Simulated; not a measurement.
# A thicker film of ZnS (10-10) from four thinner ones

In a field along its normal an insulating film takes a dipole p. Written as a length, p/(ε₀AE), it should grow by 1 − 1/ε for each ångström added.

How it was computed: unnamed code, plane waves with PAW datasets (the program's set soft_2), PBEsol; wurtzite films relaxed at a bulk in-plane lattice constant near the measured one, then held in weak fields of both signs with a dipole correction (A is the cell's area, E the outer field).

```tsv
run	distance between the outer atoms (Å)	p/(ε₀AE) (Å)
3 units	7.850	8.272
4 units	11.092	10.973
5 units	14.339	13.674
6 units	17.588	16.378
8 units	24.087	?
```

**Question.** What value belongs in the row marked “?”, and how far can the other rows tell?

A least-squares line through the 4 rows shown has slope 0.8324 and intercept 1.7384; no row lies more than 0.002 Å off it. That slope means ε = 1/(1 − 0.8324) = 5.97. At 24.087 it gives 0.8324 × 24.087 + 1.7384 = 21.788 Å, beyond the rows fitted. Rounding and scatter of the rows alone allow about ±0.004 Å there.

The run itself gives 21.783 Å: a miss of −0.005 Å, or 0.0 % of the value. The length is met to within 1 %, though ε is more sensitive than the length: the two thickest films give ε = 5.94.

**Limits.** This is the electronic response alone. A unit is one step of the cut along the normal (a plane, a pair of planes or a cell), and the layers relax along it, away from their bulk spacing where the functional's lattice constant differs from the one held.

Measured cost of this study's runs, whether or not they are used above (PBEsol, ZnS, k-mesh 8×4×1, cutoff 420 eV), all on 8 threads of Arm Neoverse V2, shared host:

| run | atoms | runs | wall time |
| --- | --- | --- | --- |
| relaxation of atoms | 12 | 3 | 30 to 63 s each |
| SCF | 12 | 3 | 12 to 14 s each |
| relaxation of atoms | 16 | 1 | 99 s |
| SCF | 16 | 3 | 21 to 24 s each |
| relaxation of atoms | 20 | 3 | 74 s to 2.1 min each |
| SCF | 20 | 3 | 30 to 35 s each |
| relaxation of atoms | 24 | 3 | 1.7 to 3.1 min each |
| SCF | 24 | 3 | 42 to 49 s each |
| relaxation of atoms | 32 | 1 | 6.4 min |
| SCF and DOS | 32 | 1 | 85 s |
| SCF | 32 | 2 | 97 to 99 s each |

[Logs are printed without paths, hosts, clocks, repeated set-up lines and the standing remarks that a program may print on its own settings, such as how far it seeks lower states.]
